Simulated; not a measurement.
# Calculated records

```
AgF (model cell, started as wurtzite): relaxing the cell for a phonon run
1.0
     4.01390    0.00000    0.00000
    -2.00695    3.47613    0.00000
     0.00000    0.00000    4.70924
Ag F
2 2
Direct
  0.33333 0.66667 0.93750
  0.66667 0.33333 0.43750
  0.33333 0.66667 0.43750
  0.66667 0.33333 0.93750
# method: DFT LDA, scalar-relativistic, plane waves, PAW
# program: unnamed code
# settings of one run: cutoff 420 eV, 12×12×8 k-mesh, Methfessel-Paxton occupations, smearing width 0.15 eV
# cost: 4 runs, 3.3 min in all on 4 threads of Arm Neoverse N1, shared host (the runs of this entry)
# notes: The structure was built from a prototype and need not be the compound’s stable phase. The relaxed cell left the space group of the starting entry, even within 0.1 Å, so it may not be the phase that the entry, or a measurement on it, describes. The starting cell was built on a prototype and not taken from a measurement, so the phase need not exist.
# space group after relaxation (within 0.01 Å): P6_3/mmc
# lattice constant a: 4.014 Å
# lattice constant b: 4.014 Å
# lattice constant c: 4.709 Å
# volume per atom: 16.4 Å³
```

[Logs are printed without paths, hosts, clocks, repeated set-up lines and the standing remarks that a program may print on its own settings, such as how far it seeks lower states.]

[Hosts, paths, dates, database ids (printed as entryN), source tags and the programs' standing remarks are cut or masked in the printed files.]
